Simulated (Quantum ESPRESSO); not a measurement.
# Gap and tunnelling decay at a withheld lattice constant: CsBr, caesium chloride type

Method. Quantum ESPRESSO 7.5 (pw.x, pwcond.x with ikind = 0), PBE, GBRV ultrasoft, cubic crystals. κ is the slowest decay along [001] at mid-gap among three points across the current.

```tsv
a (Å)	gap on the mesh (eV)	κ (1/Å)
4.056	4.635	0.311
4.186	4.808	0.313
4.315	4.452	0.315
4.445	4.122	0.317
```

One more run was made and is withheld. What are gap and κ at a = 4.574 Å?

**Fit.** A line through the rows at 4.315 and 4.445 Å gives a gap of 4.452 + 1.992 × (4.122 − 4.452) = 3.79 eV and κ = 0.319 1/Å. The two-band model κ = 0.5123 √(m* E_g/4) needs m* = 0.340 at 4.315 Å; with that mass and the new gap, κ = 0.291 1/Å.

**Check.** The gap is 3.850 eV and κ = 0.319 1/Å. The line misses the gap by −0.055 eV and κ by −0.0 %; the two-band estimate misses κ by −8.8 %.

Caveats: The structure type is imposed. Local and semilocal gaps and decay constants are too small; no spin-orbit coupling. For an indirect gap m* is a fitting number alone.

Measured cost of this study's runs, whether or not they are used above (PBE, CsBr, 2 atoms), all on 2 MPI ranks of Intel Xeon Platinum 8259CL at 2.50GHz (Skylake/Cascade Lake), shared host:

| program | run | k-mesh | cutoff | runs | wall time |
| --- | --- | --- | --- | --- | --- |
| Quantum ESPRESSO's pw.x | SCF | 6×6×6 | 40 Ry | 5 | 5.1 to 8.7 s each |
| Quantum ESPRESSO's pwcond.x | complex bands | – | – | 5 | 80 s to 2 min each |

Each time is that of one step. Some steps read the files of earlier runs, which need not all be listed here.

[Logs are printed without paths, hosts, clocks, repeated set-up lines and the standing remarks that a program may print on its own settings, such as how far it seeks lower states.]
